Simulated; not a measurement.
# ZnSe/BeTe: band offsets and transmission through a thin layer

Is the second crystal in ZnSe/BeTe a barrier for electrons, for holes, or both? The lead is ZnSe zinc blende(001) and the layer set into it BeTe zinc blende(001), on a common net of side 4.002 Å (-1.4 % and +0.0 % against typed lattice constants near PBE's). Layer spacings come from each crystal relaxed along the normal on that net, and the joins take bond lengths estimated from both crystals. The first steps treat the bulk crystals alone. PBEsol has lattice constants of its own, so the true strain differs.

Method: PBEsol DFT, plane waves, PAW files, in the first sound run; inputs show where later runs differ.

### 1. The structure

It takes space group F-43m (No. 216, cubic). Conventional cell: a = 5.660 Å, b = 5.660 Å, c = 5.660 Å, α = 90.00°, β = 90.00°, γ = 90.00°. Be has 4 Te at 2.45 Å nearest. Te has 4 Be at 2.45 Å nearest. Farther neighbours and most contacts between anions are not listed.

### 2. Relaxing along the normal, strain -0.0001, crystal BeTe zinc blende(001)

The crystal is held to the common net and relaxed along the normal.

The input, input.yaml:

```yaml
crystal:
  lattice:
    - [4.002, 0.0, 0.0]
    - [0.0, 4.002, 0.0]
    - [0.0, 0.0, 5.6602221264]
  atoms:
    - { symbol: Be, position: [0.0, 0.0, 0.0] }
    - { symbol: Te, position: [0.5, 0.0, 0.25] }
    - { symbol: Be, position: [0.5, 0.5, 0.5] }
    - { symbol: Te, position: [0.0, 0.5, 0.75] }
kpoints:
  mp_grid: { grid: [6, 6, 4] }
scf:
  occupations: { method: fixed }
  max_iter: 120
hamiltonian:
  xc: pbesol
output: {}
relax:
  f_tol: 0.01
  max_steps: 40
  cell: { fix: [a, b, angles] }
```

On the command line:

```sh
dft run input.yaml --threads 4 --pin off --max-ram 10240MiB --backend cpu --events-out ev --progress --plain --runs-dir out
```

Numbers of over 12 decimals in the logs are rounded to 6 here.

Log:

```text
Engine: dft, aarch64-unknown-linux-gnu
Pseudopotentials: kind: paw
Pseudopotential: Be, paw, valence charge 2, recommended cutoff 420 eV (normal), Be.paw
Pseudopotential: Te, paw, valence charge 16, recommended cutoff 420 eV (normal), Te.paw
Functional definition: PBEsol
  exchange = pbesol_x
  correlation = pbesol_c
Crystal: 4 atoms, lattice volume = 90.654 Å³
Basis set: ecut = 420 eV, 1787 PW (Γ), exchange–correlation on 54×54×80 points (8 copies of the dense FFT grid, shifted against one another)
Bands: 22, of which v1, the nominal top of the filled ones, is band 18 counted from 1 (17 counted from 0)
Symmetry: 16 space group operations
Space group: I-4m2 (ITA 119), of the structure as read, at distance tolerance 4.5e-5 Å
k-points: 30 of 144 (time reversal used)
Non-local potential: Be, projectors of the file, l = 0: 2, l = 1: 2, l = 2: 1
Non-local potential: Te, projectors of the file, l = 0: 2, l = 1: 2, l = 2: 2, l = 3: 2
PAW form: soft (Blöchl's): semilocal exchange-correlation on the pseudo side does not see the compensation charge
PAW frozen core: Be, regenerated for the run's functional, and the local potential with it (the file was generated under x = pbe(κ = 0.804, μ = 0.219515), c = pbe(β = 0.066725))
PAW frozen core: Te, regenerated for the run's functional, and the local potential with it (the file was generated under x = pbe(κ = 0.804, μ = 0.219515), c = pbe(β = 0.066725))
PAW one-centre angular grid: Be, 110 points (default); XC on 64 Gauss nodes
PAW one-centre angular grid: Te, 590 points (default); XC on 64 Gauss nodes
Initial density: superposition of atomic densities (neutral atoms: chi_scale 0, normalization atom), corrected by the library's trained network
Initial wavefunctions: pseudopotential atomic-orbital guess
Functional: x = pbesol(κ = 0.804, μ = 0.123457), c = pbesol(β = 0.046)
SCF iter   1: F=—  HF=-13985.116789 eV  |F-HF|=—  |Δ(HF+E_count)|=         —  Δρ=2.61e-3  dr2=8.33e-3  ethr=1.77e-3  ⟨swp⟩=5.5  Hψ=2876  notcnv=0  defer=51
preconditioner: auto → Resta (q_TF=auto, 2.339 Å⁻¹)  ε∞=4.1  [insulator: Δε(μ)=1.914 eV  Ē_g=8.890 eV  n_scr=20 (ndim 8)  ℏωp=15.6 eV  f_vac=0.010  ε∞_Penn≈4.1]
SCF iter   2: F=—  HF=-13985.113873 eV  |F-HF|=—  |Δ(HF+E_count)|=   2.92e-3  Δρ=1.15e-3  dr2=1.51e-3  ethr=2.31e-5  ⟨swp⟩=2.0  Hψ=1098  notcnv=0  defer=60
SCF iter   3: F=—  HF=-13985.113474 eV  |F-HF|=—  |Δ(HF+E_count)|=   3.99e-4  Δρ=2.90e-4  dr2=1.38e-4  ethr=4.20e-6  ⟨swp⟩=3.0  Hψ=1260  notcnv=0  defer=60
SCF iter   4: F=—  HF=-13985.113462 eV  |F-HF|=—  |Δ(HF+E_count)|=   1.17e-5  Δρ=1.30e-4  dr2=2.82e-5  ethr=3.82e-7  ⟨swp⟩=2.5  Hψ=1034  notcnv=0  defer=53
SCF iter   5: F=—  HF=-13985.113436 eV  |F-HF|=—  |Δ(HF+E_count)|=   2.63e-5  Δρ=4.59e-5  dr2=3.18e-6  ethr=7.84e-8  ⟨swp⟩=2.0  Hψ=900  notcnv=0  defer=38
SCF iter   6: F=—  HF=-13985.113435 eV  |F-HF|=—  |Δ(HF+E_count)|=   9.14e-7  Δρ=1.14e-5  dr2=1.71e-7  ethr=8.84e-9  ⟨swp⟩=2.0  Hψ=896  notcnv=0  defer=37
SCF iter   7: F=-13985.113435 eV  HF=-13985.113435 eV  |F-HF|=8.55e-11  |Δ(HF+E_count)|=   2.60e-8  Δρ=1.02e-6  dr2=1.88e-9  ethr=2.78e-10  ⟨swp⟩=5.0  Hψ=2257  notcnv=0
SCF 1 converged in 7 iterations: F = -13985.113435 eV  dr2 = 1.88e-9
  greatest PAW one-centre occupation: 0.998 electrons in one spin orbital (limit 2), on the Te atom at site 3 (counted from 0), in its partial waves of l = 2
relax step   1: F+E_penalty+E_count = -13985.11343485 eV  Δ(F+E_penalty+E_count) = +0.000e0 eV  max|allowed force component| = 2.255e-17 eV/Å  Δτ_max = 0.0000 Å  P = -1.660 GPa  Ω = 90.654 Å³  fix = [a, b, alpha, beta, gamma]  reactions: a -1.632, b -1.632 GPa  (7 SCF iters, dr2 threshold 1.00e-7 eV, accepted)
Crystal: 4 atoms, lattice volume = 88.315 Å³
Basis set: ecut = 420 eV, 1723 PW (Γ), exchange–correlation on 54×54×80 points (8 copies of the dense FFT grid, shifted against one another)
Initial density: handed on by an earlier stage of this run
Initial wavefunctions: those handed on with the density
iter 1 solved again at ethr=1.52e-5 eV; its pass at ethr=3.10e-3 eV (dr2=5.45e-3 eV) is discarded
SCF iter   1: F=—  HF=-13985.122745 eV  |F-HF|=—  |Δ(HF+E_count)|=         —  Δρ=1.88e-3  dr2=5.53e-3  ethr=1.52e-5  ⟨swp⟩=2.0  Hψ=3713  notcnv=0  defer=60
preconditioner: auto → Resta (q_TF=auto, 2.349 Å⁻¹)  ε∞=4.1  [insulator: Δε(μ)=1.635 eV  Ē_g=8.979 eV  n_scr=20 (ndim 8)  ℏωp=15.8 eV  f_vac=0.005  ε∞_Penn≈4.1]
SCF iter   2: F=—  HF=-13985.121435 eV  |F-HF|=—  |Δ(HF+E_count)|=   1.31e-3  Δρ=9.65e-4  dr2=1.47e-3  ethr=1.52e-5  ⟨swp⟩=2.0  Hψ=808  notcnv=0  defer=60
SCF iter   3: F=—  HF=-13985.121064 eV  |F-HF|=—  |Δ(HF+E_count)|=   3.71e-4  Δρ=1.76e-4  dr2=4.33e-5  ethr=4.09e-6  ⟨swp⟩=2.0  Hψ=902  notcnv=0  defer=60
SCF iter   4: F=—  HF=-13985.121025 eV  |F-HF|=—  |Δ(HF+E_count)|=   3.92e-5  Δρ=4.76e-5  dr2=2.88e-6  ethr=1.20e-7  ⟨swp⟩=2.3  Hψ=930  notcnv=0  defer=27
SCF iter   5: F=-13985.121026 eV  HF=-13985.121026 eV  |F-HF|=2.18e-7  |Δ(HF+E_count)|=   1.40e-6  Δρ=1.18e-5  dr2=1.12e-7  ethr=1.11e-9  ⟨swp⟩=5.0  Hψ=2410  notcnv=0
SCF 2 converged in 5 iterations: F = -13985.121026 eV  dr2 = 1.12e-7
relax step   2: F+E_penalty+E_count = -13985.12102625 eV  Δ(F+E_penalty+E_count) = -7.591e-3 eV  max|allowed force component| = 6.099e-17 eV/Å  Δτ_max = 0.0000 Å  P = -0.188 GPa  Ω = 88.315 Å³  energy of the carried Pulay correction = +3.426e-4 eV  fix = [a, b, alpha, beta, gamma]  reactions: a -0.656, b -0.656 GPa  (5 SCF iters, dr2 threshold 4.00e-7 eV, accepted)
Crystal: 4 atoms, lattice volume = 89.025 Å³
Basis set: ecut = 420 eV, 1755 PW (Γ), exchange–correlation on 54×54×80 points (8 copies of the dense FFT grid, shifted against one another)
iter 1 solved again at ethr=1.41e-6 eV; its pass at ethr=3.10e-3 eV (dr2=5.08e-4 eV) is discarded
SCF iter   1: F=—  HF=-13985.122743 eV  |F-HF|=—  |Δ(HF+E_count)|=         —  Δρ=5.77e-4  dr2=5.24e-4  ethr=1.41e-6  ⟨swp⟩=2.2  Hψ=3349  notcnv=0  defer=30
automatic band count: iteration 1 solves 21 bands in place of 22: the levels show a gap, and the empty bands left out lie too high to hold charge; the band table lists the bands solved (type scf.n_extra_bands for more)
preconditioner: auto → Resta (q_TF=auto, 2.346 Å⁻¹)  ε∞=4.3  [insulator: Δε(μ)=1.722 eV  Ē_g=8.707 eV  n_scr=20 (ndim 8)  ℏωp=15.7 eV  f_vac=0.008  ε∞_Penn≈4.3]
SCF iter   2: F=—  HF=-13985.122619 eV  |F-HF|=—  |Δ(HF+E_count)|=   1.23e-4  Δρ=3.01e-4  dr2=1.45e-4  ethr=1.41e-6  ⟨swp⟩=2.0  Hψ=737  notcnv=0  defer=21
SCF iter   3: F=—  HF=-13985.122540 eV  |F-HF|=—  |Δ(HF+E_count)|=   7.90e-5  Δρ=5.34e-5  dr2=3.94e-6  ethr=4.03e-7  ⟨swp⟩=2.0  Hψ=829  notcnv=0  defer=9
SCF iter   4: F=-13985.122541 eV  HF=-13985.122541 eV  |F-HF|=1.07e-7  |Δ(HF+E_count)|=   9.00e-7  Δρ=1.33e-5  dr2=2.32e-7  ethr=1.11e-9  ⟨swp⟩=5.0  Hψ=2289  notcnv=0
SCF 3 converged in 4 iterations: F = -13985.122541 eV  dr2 = 2.32e-7
relax step   3: F+E_penalty+E_count = -13985.12254149 eV  Δ(F+E_penalty+E_count) = -1.515e-3 eV  max|allowed force component| = 1.252e-16 eV/Å  Δτ_max = 0.0000 Å  P = -0.655 GPa  Ω = 89.025 Å³  energy of the carried Pulay correction = +2.376e-4 eV  fix = [a, b, alpha, beta, gamma]  reactions: a -0.974, b -0.974 GPa  (4 SCF iters, dr2 threshold 4.00e-7 eV, accepted)
Initial wavefunctions: pseudopotential atomic-orbital guess (no wavefunctions were taken with the density)
iter 1 solved again at ethr=5.72e-7 eV; its pass at ethr=3.10e-3 eV (dr2=2.06e-4 eV) is discarded
SCF iter   1: F=—  HF=-13985.122355 eV  |F-HF|=—  |Δ(HF+E_count)|=         —  Δρ=1.96e-5  dr2=2.45e-7  ethr=5.72e-7  ⟨swp⟩=2.8  Hψ=4459  notcnv=0  defer=60
eigensolver tolerance schedule: the retry pair's looser diagonalisation over-reported the residual by 837.74 of it (diagonalisation noise at 0.18 of the residual, at the tolerance the schedule requests for it); recorded, not acted on — ethr = c·dr2/N_el stays at c = 1.0e-1
preconditioner: auto → Resta (q_TF=auto, 2.346 Å⁻¹)  ε∞=4.1  [insulator: Δε(μ)=1.721 eV  Ē_g=8.955 eV  n_scr=20 (ndim 8)  ℏωp=15.7 eV  f_vac=0.008  ε∞_Penn≈4.1]
SCF iter   2: F=—  HF=-13985.122312 eV  |F-HF|=—  |Δ(HF+E_count)|=   4.32e-5  Δρ=1.17e-5  dr2=1.14e-7  ethr=6.82e-10  ⟨swp⟩=2.5  Hψ=1202  notcnv=0  defer=55
SCF iter   3: F=—  HF=-13985.122312 eV  |F-HF|=—  |Δ(HF+E_count)|=   1.07e-7  Δρ=2.00e-6  dr2=3.47e-9  ethr=3.16e-10  ⟨swp⟩=2.0  Hψ=900  notcnv=0  defer=55
SCF iter   4: F=—  HF=-13985.122312 eV  |F-HF|=—  |Δ(HF+E_count)|=   2.28e-9  Δρ=7.78e-7  dr2=3.63e-10  ethr=9.64e-12  ⟨swp⟩=2.0  Hψ=834  notcnv=0  defer=55
SCF iter   5: F=-13985.122312 eV  HF=-13985.122312 eV  |F-HF|=3.64e-12  |Δ(HF+E_count)|=  5.11e-10  Δρ=1.12e-7  dr2=1.57e-11  ethr=1.00e-12  ⟨swp⟩=3.4  Hψ=2742  notcnv=0
SCF 4 converged in 5 iterations: F = -13985.122312 eV  dr2 = 1.57e-11
relax step   4: F+E_penalty+E_count = -13985.12231217 eV  Δ(F+E_penalty+E_count) = +2.293e-4 eV  max|allowed force component| = 1.144e-16 eV/Å  Δτ_max = 0.0000 Å  P = -0.656 GPa  Ω = 89.025 Å³  fix = [a, b, alpha, beta, gamma]  reactions: a -0.975, b -0.975 GPa  stress off target by 1.75e-2 GPa on what of the cell is left free  SCF on the basis re-selected at this cell (its energy is not comparable with the rows above)  (5 SCF iters)
basis re-selected at this cell: Δ(F+E_penalty+E_count) = +2.293e-4 eV, ΔP = -0.001 GPa vs the last step (what re-selecting the basis moved, of the pressure what is left beyond the Pulay correction that the steps carried, after the strain that the cell walked since its last selection, with what the two solves' SCF thresholds leave and, on support functions, any second-order correction that the steps lacked; it is no m [...]
SCF converged after 5 iterations
Free energy (F): -13985.122312 eV
Harris-Foulkes:  -13985.122312 eV  (|F-HF|=3.64e-12)
Internal energy: -13985.122312 eV  (E = F + TS)
E sigma→0 (E₀):  -13985.122312 eV
Fermi energy:    7.417299 eV
--- Per-component energies (eV) ---
  E_band       = -537.455387
  E_kinetic    = 400.418995
  E_local      = -2738.064557  (includes V_loc(G=0)·N_el)
  E_nonlocal   = -605.518235
  E_hartree    = 1710.287152
  E_xc         = -284.813567
  E_vxc        = -248.679468  (∫ρ·V_xc dr)
  E_paw        = -9285.602287  (= ΣΔE_a)
  E_vpaw       = -766.186156  (= ΣTr[D̂ρ^β])
  E_aug_tail   = -0.000379  (compensation charges beyond the density's cutoff)
  E_ewald      = -3182.598128
  E_core_change = 0.768693  (= ΣΔE_core)
  E_smearing   = -0.000000  (= −TS)
  E_closure    = 0.000000  (closes the sum)
  Σ components = -13985.122312   (vs F -13985.122312, Δ=0.00e0)
--- Forces (eV/Å), atoms counted from 1 ---
  atom   1  Be    -0.00000000     0.00000000     0.00000000
  atom   2  Te    -0.00000000     0.00000000     0.00000000
  atom   3  Be    -0.00000000     0.00000000     0.00000000
  atom   4  Te    -0.00000000     0.00000000     0.00000000
  max |Σ_I F_I| component: 5.42e-16 eV/Å
--- Stress (GPa, compression-positive) ---
       -0.974746       0.000000       0.000000
        0.000000      -0.974746       0.000000
        0.000000       0.000000      -0.017491
  P = ⅓ Tr σ = -0.6557 GPa (-6.557 kbar)
--- Relaxed structure (3 steps of the walk, 3 accepted, 1 SCFs on fresh bases) ---
  F+E_penalty+E_count = -13985.12231217 eV   max|allowed force component| = 1.144e-16 eV/Å   (the final SCF, on the basis selected at the relaxed cell)
  cell:  # Å, volume = 89.0254 Å³
    - [4.002, 0.0, 0]
    - [0.0, 4.002, 0]
    - [0, 0, 5.558526]
  atoms:
    - { symbol: Be, position: [0, 0, 0] }
    - { symbol: Te, position: [0.5, 0, 0.25] }
    - { symbol: Be, position: [0.5, 0.5, 0.5] }
    - { symbol: Te, position: [0, 0.5, 0.750000] }
```

Run time: 4.3 s. Hardware: 4 threads of Arm Neoverse V2, shared host; peak memory 0.35 GiB.

The steps of the relaxation:

| step | energy less that of the first step (eV) | largest force component (eV/Å) | pressure (GPa) | volume (Å³) |
| --- | --- | --- | --- | --- |
| 1 | 0.0000 | 0.0000 | -1.66 | 90.65 |
| 2 | -0.0076 | 0.0000 | -0.19 | 88.32 |
| 3 | -0.0091 | 0.0000 | -0.65 | 89.03 |
| 4* | -0.0089 | 0.0000 | -0.66 | 89.03 |

Relaxation steps marked * repeat the geometry before them on a plane-wave basis chosen anew for their cell, so energy and pressure can jump there.

Forces are held to the 16 operations that the run works with; a distortion that breaks them can't arise in this run.

| cell as run | before | after | change |
| --- | --- | --- | --- |
| a (Å) | 4.002 | 4.002 | +0.0 % |
| b (Å) | 4.002 | 4.002 | +0.0 % |
| c (Å) | 5.660 | 5.559 | -1.8 % |
| volume (Å³/atom) | 22.66 | 22.26 | -1.8 % |

The relaxed structure:

```xyz
4
Lattice="4.0020 0.0000 0.0000 0.0000 4.0020 0.0000 0.0000 0.0000 5.5585" Properties=species:S:1:pos:R:3 pbc="T T T"
Be    0.0000    0.0000    0.0000
Te    2.0010    0.0000    1.3896
Be    2.0010    2.0010    2.7793
Te    0.0000    2.0010    4.1689
```

This step gave:

```
free energy  : -13985.1223 eV
Fermi energy : 7.417 eV
pressure     : -0.6557 GPa
```

### 3. The bulk crystal and its band edges, strain -0.0001, crystal BeTe zinc blende(001)

The band edges of this cell are searched, off the mesh as well.

Edit input.yaml of step 2 so:

```diff
@@ -4,3 +4,3 @@
     - [0.0, 4.002, 0.0]
-    - [0.0, 0.0, 5.6602221264]
+    - [0.0, 0.0, 5.5585259266]
   atoms:
@@ -12,2 +12,3 @@
   mp_grid: { grid: [6, 6, 4] }
+  band_path: { path: [VBM, CBM], npoints: 24 }
 scf:
@@ -17,6 +18,7 @@
   xc: pbesol
-output: {}
-relax:
-  f_tol: 0.01
-  max_steps: 40
-  cell: { fix: [a, b, angles] }
+output:
+  eigenvalues: true
+checkpoint:
+  write: BeTe.run
+  compress: false
+  write_wavefunctions: false
```

Log:

```text
[...]
Crystal: 4 atoms, lattice volume = 89.025 Å³
Basis set: ecut = 420 eV, 1755 PW (Γ)
Bands: 22, of which v1, the nominal top of the filled ones, is band 18 counted from 1 (17 counted from 0)
Symmetry: 16 space group operations
[...]
k-points: 30 of 144 (time reversal used)
[...]
SCF iter   1: F=—  HF=-13985.125599 eV  |F-HF|=—  |Δ(HF+E_count)|=         —  Δρ=2.60e-3  dr2=7.99e-3  ethr=1.77e-3  ⟨swp⟩=5.6  Hψ=2886  notcnv=0  defer=50
[...]
SCF iter   7: F=-13985.122330 eV  HF=-13985.122330 eV  |F-HF|=4.91e-11  |Δ(HF+E_count)|=   1.80e-8  Δρ=9.84e-7  dr2=1.71e-9  ethr=2.78e-10  ⟨swp⟩=6.1  Hψ=2629  notcnv=0
SCF 1 converged in 7 iterations: F = -13985.122330 eV  dr2 = 1.71e-9
[...]
NSCF: frozen V_eff on 40 k-points
[...]
SCF converged after 7 iterations
Free energy (F): -13985.122330 eV
[...]
Internal energy: -13985.122330 eV  (E = F + TS)
E sigma→0 (E₀):  -13985.122330 eV
Fermi energy:    7.417310 eV
[...]
--- Band table (eV; the first three rows and the last of 30) ---
  k-point 0: bands = [... 14 lower, 4.6117, 7.3234, 7.3234, 7.4173, 9.1384, 9.8815, 10.9500, 10.9860]
  k-point 1: bands = [... 14 lower, 4.8678, 6.2949, 6.6481, 6.6481, 9.3354, 10.3629, 10.5319, 11.9505]
  k-point 2: bands = [... 14 lower, 5.6013, 5.6013, 5.6013, 5.6013, 9.8522, 9.8522, 11.6931, 11.6931]
  k-point 29: bands = [... 14 lower, 3.6234, 3.6234, 4.0992, 4.0992, 12.6849, 12.6849, 13.0020, 13.0020]
```

Run time: 5 s. Hardware: 4 threads; peak memory 0.33 GiB.

The column dr2 measures how far the density is from self-consistency, as an energy; F and HF (Harris–Foulkes) agree once it is small.

Numbers from this step:

* gap on the k-mesh: 1.721 eV
* gap on path: 1.721 eV, by band count; negative where bands overlap
* edge places on path: 0, 0 1/A along the path

Levels at VBM (eV): -5.13, -2.81, -2.81, -0.09, -0.09, 0.00, 1.72, 2.46, 3.53, 3.57.

The searched edges give 1.72 eV, as on the mesh.

(Continued in part 2 of 5.)

[Logs are printed without paths, hosts, clocks, repeated set-up lines and the standing remarks that a program may print on its own settings, such as how far it seeks lower states.]

[Hosts, paths, dates, database ids (printed as entryN), source tags and the programs' standing remarks are cut or masked in the printed files.]
